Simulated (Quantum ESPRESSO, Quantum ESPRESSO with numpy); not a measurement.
**Carriers in Cu3TeF (invented, antiperovskite type)**

How do electrons and holes move in Cu3TeF (invented, antiperovskite type)? Find the band edges, their curvature and the transport coefficients against doping.

Program: Quantum ESPRESSO 7.5. Level of theory: DFT PBEsol, scalar-relativistic, plane waves, GBRV ultrasoft pseudopotentials. Results are calculated unless marked as measured.

Report form: the programs' logs are mostly left out.

**1. The starting structure**

The structure is cubic, space group Pm-3m (No. 221). The conventional cell has a = 5.960 Å, b = 5.960 Å, c = 5.960 Å, α = 90.00°, β = 90.00°, γ = 90.00°. Nearest to F lie 12 Cu at 4.21 Å. Te has 6 Cu at 2.98 Å nearest. Nearest to Cu lie 2 Te at 2.98 Å. Farther neighbours and most contacts between anions are not listed.

Coordinates:

```cif
data_structure
_symmetry_space_group_name_H-M 'P 1'
_symmetry_Int_Tables_number 1
_cell_length_a 5.9600
_cell_length_b 5.9600
_cell_length_c 5.9600
_cell_angle_alpha 90.000
_cell_angle_beta 90.000
_cell_angle_gamma 90.000
_cell_volume 211.71
loop_
_atom_site_label
_atom_site_type_symbol
_atom_site_fract_x
_atom_site_fract_y
_atom_site_fract_z
_atom_site_occupancy
F1 F 0.00000 0.00000 0.00000 1
Te2 Te 0.50000 0.50000 0.50000 1
Cu3 Cu 0.50000 0.50000 0.00000 1
Cu4 Cu 0.50000 0.00000 0.50000 1
Cu5 Cu 0.00000 0.50000 0.50000 1
```

**2. A first look on a coarse mesh**

A cheap first run: it tells metal from semiconductor and sets the mesh and the occupations of what follows.

Input file probe.in:

```
 &control
    calculation='scf',
    prefix='x',
    outdir='./tmp',
    pseudo_dir='./pseudo',
    tprnfor=.true.,
    tstress=.true.,
    verbosity='high',
 /
 &system
    ibrav=0,
    nat=5,
    ntyp=3,
    ecutwfc=45.0,
    ecutrho=270.0,
    occupations='smearing',
    smearing='gaussian',
    degauss=0.01,
 /
 &electrons
    conv_thr=1.0d-07,
    mixing_beta=0.7,
    electron_maxstep=100,
 /
ATOMIC_SPECIES
 F      18.9984  F.upf
 Te    127.6000  Te.upf
 Cu     63.5460  Cu.upf
CELL_PARAMETERS angstrom
     5.960000000    0.000000000    0.000000000
     0.000000000    5.960000000    0.000000000
     0.000000000    0.000000000    5.960000000
ATOMIC_POSITIONS crystal
 F      0.000000000   0.000000000   0.000000000
 Te     0.500000000   0.500000000   0.500000000
 Cu     0.500000000   0.500000000   0.000000000
 Cu     0.500000000   0.000000000   0.500000000
 Cu     0.000000000   0.500000000   0.500000000
K_POINTS automatic
 4 4 4 0 0 0
```

Command:

```bash
> OMP_NUM_THREADS=1 mpirun -n 4 pw.x -nk 4 -in probe.in > probe.out
```

Run time: 68 s. Hardware: 4 MPI ranks of Arm Neoverse V1, shared host; peak memory 0.22 GiB; 4.5 min of CPU time.

Numbers from this step:

```
free energy                  : -17481.8390 eV
energy per atom              : -3496.3668 eV
volume per atom              : 42.34 Å³
pressure                     : -6.921 GPa
gap on the ground-state mesh : 0 eV
```

The cell starts stretched (-6.9 GPa), and the mesh shows no gap.

**3. Relaxation**

Band edges move by tens of meV for each per cent of volume, so cell and ions are relaxed before anything is read from the bands.

relax.in, as its differences from probe.in of step 2:

```diff
@@ -1,3 +1,3 @@
  &control
-    calculation='scf',
+    calculation='vc-relax',
     prefix='x',
@@ -7,3 +7,5 @@
     tstress=.true.,
-    verbosity='high',
+    forc_conv_thr=2.0d-05,
+    etot_conv_thr=1.0d-07,
+    nstep=40,
  /
@@ -16,9 +18,14 @@
     occupations='smearing',
-    smearing='gaussian',
-    degauss=0.01,
+    smearing='mv',
+    degauss=0.02,
  /
  &electrons
-    conv_thr=1.0d-07,
+    conv_thr=1.0d-11,
     mixing_beta=0.7,
     electron_maxstep=100,
+ /
+ &ions
+ /
+ &cell
+    press_conv_thr=0.1,
  /
@@ -39,2 +46,2 @@
 K_POINTS automatic
- 4 4 4 0 0 0
+ 6 6 6 0 0 0
```

Command:

```bash
> OMP_NUM_THREADS=1 mpirun -n 4 pw.x -nk 4 -in relax.in > relax.out
```

Wall time 11 min (4 MPI ranks); peak memory 0.24 GiB; 45 min of CPU time.

Relaxation path:

| step | energy less that of the first step (eV) | largest force (eV/Å) | volume (Å³) |
| --- | --- | --- | --- |
| 1 | 0.0000 | 0.0000 | 211.71 |
| 2 | -0.3273 | 0.0000 | 204.31 |
| 3 | -0.8272 | 0.0000 | 193.54 |
| 4 | -1.5836 | 0.0000 | 178.10 |
| 5 | -2.6750 | 0.0000 | 156.52 |
| 6 | -4.0718 | 0.0000 | 127.53 |
| 7 | -3.7853 | 0.0000 | 93.76 |
| 8 | -4.3874 | 0.0000 | 112.98 |
| 9 | -4.3941 | 0.0000 | 109.93 |
| 10 | -4.3950 | 0.0000 | 110.72 |
| 11 | -4.3950 | 0.0000 | 110.69 |
| 12 | -4.3950 | 0.0000 | 110.69 |
| 13 | -4.2875 | 0.0000 | 110.69 |

| cell as run | before | after | change |
| --- | --- | --- | --- |
| a (Å) | 5.960 | 4.801 | -19.4 % |
| b (Å) | 5.960 | 4.801 | -19.4 % |
| c (Å) | 5.960 | 4.801 | -19.4 % |
| volume (Å³/atom) | 42.34 | 22.14 | -47.7 % |

Final coordinates:

```xyz
5
Lattice="4.8014 0.0000 0.0000 0.0000 4.8014 0.0000 0.0000 0.0000 4.8014" Properties=species:S:1:pos:R:3 pbc="T T T"
F     0.0000    0.0000    0.0000
Te    2.4007    2.4007    2.4007
Cu    2.4007    2.4007    0.0000
Cu    2.4007    0.0000    2.4007
Cu    0.0000    2.4007    2.4007
```

Numbers from this step:

```yaml
free_energy: -17485.9866 eV
energy_per_atom: -3497.1973 eV
volume_per_atom: 22.14 Å³
pressure: -0.1880 GPa
gap_on_the_ground_state_mesh: 1.901 eV
```

The cell shrank by 47.7 % in volume.

**4. Ground state**

The self-consistent density of the unstrained cell, on which its band runs build.

Input file scf.in:

```
 &control
    calculation='scf',
    prefix='x',
    outdir='./tmp',
    pseudo_dir='./pseudo',
    tprnfor=.true.,
    tstress=.true.,
 /
 &system
    ibrav=0,
    nat=5,
    ntyp=3,
    ecutwfc=45.0,
    ecutrho=270.0,
    occupations='smearing',
    smearing='mv',
    degauss=0.02,
 /
 &electrons
    conv_thr=1.0d-12,
    mixing_beta=0.7,
    electron_maxstep=100,
 /
ATOMIC_SPECIES
 F      18.9984  F.upf
 Te    127.6000  Te.upf
 Cu     63.5460  Cu.upf
CELL_PARAMETERS angstrom
     4.801431268    0.000000000    0.000000000
     0.000000000    4.801431268    0.000000000
     0.000000000    0.000000000    4.801431268
ATOMIC_POSITIONS crystal
 F      0.000000000   0.000000000   0.000000000
 Te     0.500000000   0.500000000   0.500000000
 Cu     0.500000000   0.500000000   0.000000000
 Cu     0.500000000   0.000000000   0.500000000
 Cu     0.000000000   0.500000000   0.500000000
K_POINTS automatic
 6 6 6 0 0 0
```

Command:

```bash
> OMP_NUM_THREADS=1 mpirun -n 4 pw.x -nk 4 -in scf.in > scf.out
```

It took 42 s on 4 MPI ranks; peak memory 0.15 GiB; 2.8 min of CPU time.

This step gave:

* pressure: -0.1870 GPa

At this level the gap is 1.90 eV on the k-mesh of the self-consistent run, which can miss the band edges.

**5. Band mesh and path**

A mesh of 10×10×10 points at fixed density shows where the extrema lie and feeds the interpolation.

nscf.in, as its differences from scf.in of step 4:

```diff
@@ -1,3 +1,4 @@
  &control
-    calculation='scf',
+  verbosity = 'high'
+    calculation='nscf',
     prefix='x',
@@ -5,6 +6,5 @@
     pseudo_dir='./pseudo',
-    tprnfor=.true.,
-    tstress=.true.,
  /
  &system
+  nbnd = 46
     ibrav=0,
@@ -19,2 +19,4 @@
  &electrons
+  diago_full_acc = .true.
+  diago_thr_init = 1.0d-9
     conv_thr=1.0d-12,
@@ -38,2 +40,2 @@
 K_POINTS automatic
- 6 6 6 0 0 0
+ 10 10 10 0 0 0
```

Command:

```bash
> OMP_NUM_THREADS=1 mpirun -n 4 pw.x -nk 4 -in nscf.in > nscf.out
```

Elapsed: 31 s, on 4 MPI ranks; peak memory 0.09 GiB.

Numbers from this step:

```yaml
gap_on_the_band_mesh: 1.901 eV
```

**6. Bands along a path**

Eigenvalues along a path through the zone show the dispersion between the points of the mesh.

A path through the symmetry points, for the eye.

bands.in, as its differences from nscf.in of step 5:

```diff
@@ -2,3 +2,3 @@
   verbosity = 'high'
-    calculation='nscf',
+    calculation='bands',
     prefix='x',
@@ -39,3 +39,12 @@
  Cu     0.000000000   0.500000000   0.500000000
-K_POINTS automatic
- 10 10 10 0 0 0
+K_POINTS crystal
+ 50
+   0.000000000  0.000000000  0.000000000 1
+   0.000000000  0.062500000  0.000000000 1
+   0.000000000  0.125000000  0.000000000 1
+   0.000000000  0.187500000  0.000000000 1
+   0.000000000  0.250000000  0.000000000 1
+   0.000000000  0.312500000  0.000000000 1
+   0.000000000  0.375000000  0.000000000 1
+   0.000000000  0.437500000  0.000000000 1
+      [... 42 more points cut here ...]
```

Command:

```bash
> OMP_NUM_THREADS=1 mpirun -n 4 pw.x -nk 4 -in bands.in > bands.out
```

The job ended after 28 s (4 MPI ranks; peak memory 0.1 GiB; 1.8 min of CPU time).

The electronic bands at the labelled points (eV, zero at the Fermi or highest occupied level of the dense run; v1 is the highest filled band, c1 the lowest empty one):

| point | v4 | v3 | v2 | v1 | c1 | c2 | c3 | c4 |
| --- | --- | --- | --- | --- | --- | --- | --- | --- |
| Γ | -2.11 | -1.63 | -1.63 | -1.63 | 0.73 | 0.73 | 0.98 | 6.66 |
| halfway | -2.15 | -1.61 | -1.58 | -1.58 | 0.83 | 0.98 | 2.69 | 5.21 |
| X | -2.00 | -1.60 | -1.56 | -1.56 | 0.95 | 1.12 | 4.35 | 4.35 |
| halfway | -1.73 | -1.51 | -1.45 | -1.27 | 0.90 | 2.08 | 2.91 | 4.29 |
| M | -1.46 | -1.46 | -1.17 | -1.17 | 0.76 | 0.84 | 4.23 | 4.23 |
| halfway | -1.99 | -1.53 | -1.53 | -1.38 | 0.90 | 2.49 | 2.85 | 3.40 |
| Γ | -2.11 | -1.63 | -1.63 | -1.63 | 0.73 | 0.73 | 0.98 | 6.66 |
| halfway | -1.98 | -1.41 | -1.41 | -1.35 | 2.59 | 2.59 | 3.07 | 3.30 |
| R | -2.06 | -1.46 | -1.46 | -1.46 | 1.68 | 1.68 | 1.68 | 6.63 |
| halfway | -1.71 | -1.56 | -1.30 | -1.23 | 2.20 | 2.41 | 2.71 | 3.10 |
| X | -2.00 | -1.60 | -1.56 | -1.56 | 0.95 | 1.12 | 4.35 | 4.35 |
| jump to R | -2.06 | -1.46 | -1.46 | -1.46 | 1.68 | 1.68 | 1.68 | 6.63 |
| halfway | -1.75 | -1.48 | -1.27 | -1.27 | 1.27 | 2.55 | 2.55 | 2.91 |
| M | -1.46 | -1.46 | -1.17 | -1.17 | 0.76 | 0.84 | 4.23 | 4.23 |

On this path the gap is indirect, 1.90 eV, with the valence top at M and the conduction bottom at Γ. The least direct gap is 1.93 eV.

**7. Effective masses**

The curvature is taken from levels at small steps around each extremum, in 13 directions and at two step lengths.

bands.in, as its differences from that of step 6:

```diff
@@ -40,11 +40,11 @@
 K_POINTS crystal
- 50
+ 159
    0.000000000  0.000000000  0.000000000 1
-   0.000000000  0.062500000  0.000000000 1
-   0.000000000  0.125000000  0.000000000 1
-   0.000000000  0.187500000  0.000000000 1
-   0.000000000  0.250000000  0.000000000 1
-   0.000000000  0.312500000  0.000000000 1
-   0.000000000  0.375000000  0.000000000 1
-   0.000000000  0.437500000  0.000000000 1
-      [... 42 more points cut here ...]
+   0.006113372  0.000000000  0.000000000 1
+   0.000000000  0.006113372  0.000000000 1
+   0.000000000  0.000000000  0.006113372 1
+   0.004322807  0.004322807  0.000000000 1
+   0.004322807 -0.004322807  0.000000000 1
+   0.004322807  0.000000000  0.004322807 1
+   0.004322807  0.000000000 -0.004322807 1
+      [... 151 more points cut here ...]
```

The job ended after 85 s (4 MPI ranks; peak memory 0.1 GiB; 5.6 min of CPU time).

This step gave:

* gap: 1.901 eV
* least direct gap at the extrema: 1.926 eV

Principal masses from central differences at 0.008 and 0.03 1/Å; none where several bands meet, where no mass tensor could be fitted or where the gap at the point is too small for a parabola; 0.04 and 0.08 1/Å away from Γ, extrapolated to zero step, since the plane-wave count jumps with k. Band extrema:

| band | point | k1 | k2 | k3 | valleys in the zone | degeneracy | E - E_VBM (eV) | direct gap there (eV) | m1 (m_e) | m2 (m_e) | m3 (m_e) | DOS mass of one valley (m_e) | conductivity mass (m_e) | non-parabolicity (1/eV) |
| --- | --- | --- | --- | --- | --- | --- | --- | --- | --- | --- | --- | --- | --- | --- |
| conduction | Γ | 0 | 0 | 0 | 1 | 2 | 1.901 | 2.36 | - | - | - | - | - | - |
| conduction | M | 0 | -0.5 | -0.5 | 3 | 1 | 1.926 | 1.926 | 0.14 | 2.77 | 2.77 | 1.02 | 0.381 | - |
| valence | M | 0 | -0.5 | -0.5 | 3 | 2 | 0 | 1.926 | - | - | - | - | - | - |

Cartesian directions of the cell. Directional masses, by row:

| band | point | branch from the edge | offset from the edge (eV) | m along 100 (m_e) | m along 010 (m_e) | m along 001 (m_e) | m along 110 (m_e) | m along 101 (m_e) | m along 011 (m_e) | m along 111 (m_e) |
| --- | --- | --- | --- | --- | --- | --- | --- | --- | --- | --- |
| conduction | Γ | 1 | 0 | 3.7 | 3.7 | 3.7 | 1.16 | 1.16 | 1.16 | 0.671 |
| conduction | Γ | 2 | 0 | 0.369 | 0.369 | 0.369 | 0.475 | 0.475 | 0.475 | 0.671 |
| conduction | M | 1 | 0 | 0.134 | 2.2 | 2.2 | 0.275 | 0.275 | 2.2 | 0.388 |
| conduction | M | 2 | 0.0825 | 1.37 | 0.256 | 0.256 | 0.378 | 0.378 | 0.256 | 0.326 |
| valence | M | 1 | 0 | 4.56 | 5.2 | 5.2 | 4.9 | 4.9 | 4.27 | 4.38 |
| valence | M | 2 | 0 | 4.56 | 0.678 | 0.678 | 1.18 | 1.18 | 0.698 | 0.972 |

Band alignment, in eV, zero at the valence-band maximum:

|  | energy (eV) |
| --- | --- |
| conduction Γ | 1.90 |
| conduction Γ | 1.90 |
| conduction M | 1.93 |
| conduction M | 2.01 |
| valence M | 0.00 |
| valence M | 0.00 |

The refined gap is 1.901 eV, within a few meV of the value on the ground-state mesh. Spin–orbit coupling is left out, and with these heavy atoms it can move the edges and change the masses.

**8. Boltzmann transport at constant relaxation time**

Boltzmann transport with one relaxation time: doping only moves the chemical potential, and τ drops out of the Seebeck and Hall coefficients.

This step: DFT PBEsol, scalar-relativistic, plane waves, GBRV ultrasoft pseudopotentials (Quantum ESPRESSO with numpy post-processing).

Numbers from this step:

| Item | Value |
| --- | --- |
| hole density-of-states mass at 300 K | 13 m_e, all valleys |
| electron density-of-states mass at 300 K | 2.77 m_e, all valleys; rough where light |
| gap used | 1.901 eV |

[end of part 1 of 2]

[Launcher and loader lines and one remark on files are left out of these logs.]

[Logs are printed without paths, hosts, clocks, repeated set-up lines and the standing remarks that a program may print on its own settings, such as how far it seeks lower states.]

[Hosts, paths, dates, database ids (printed as entryN), source tags and the programs' standing remarks are cut or masked in the printed files.]
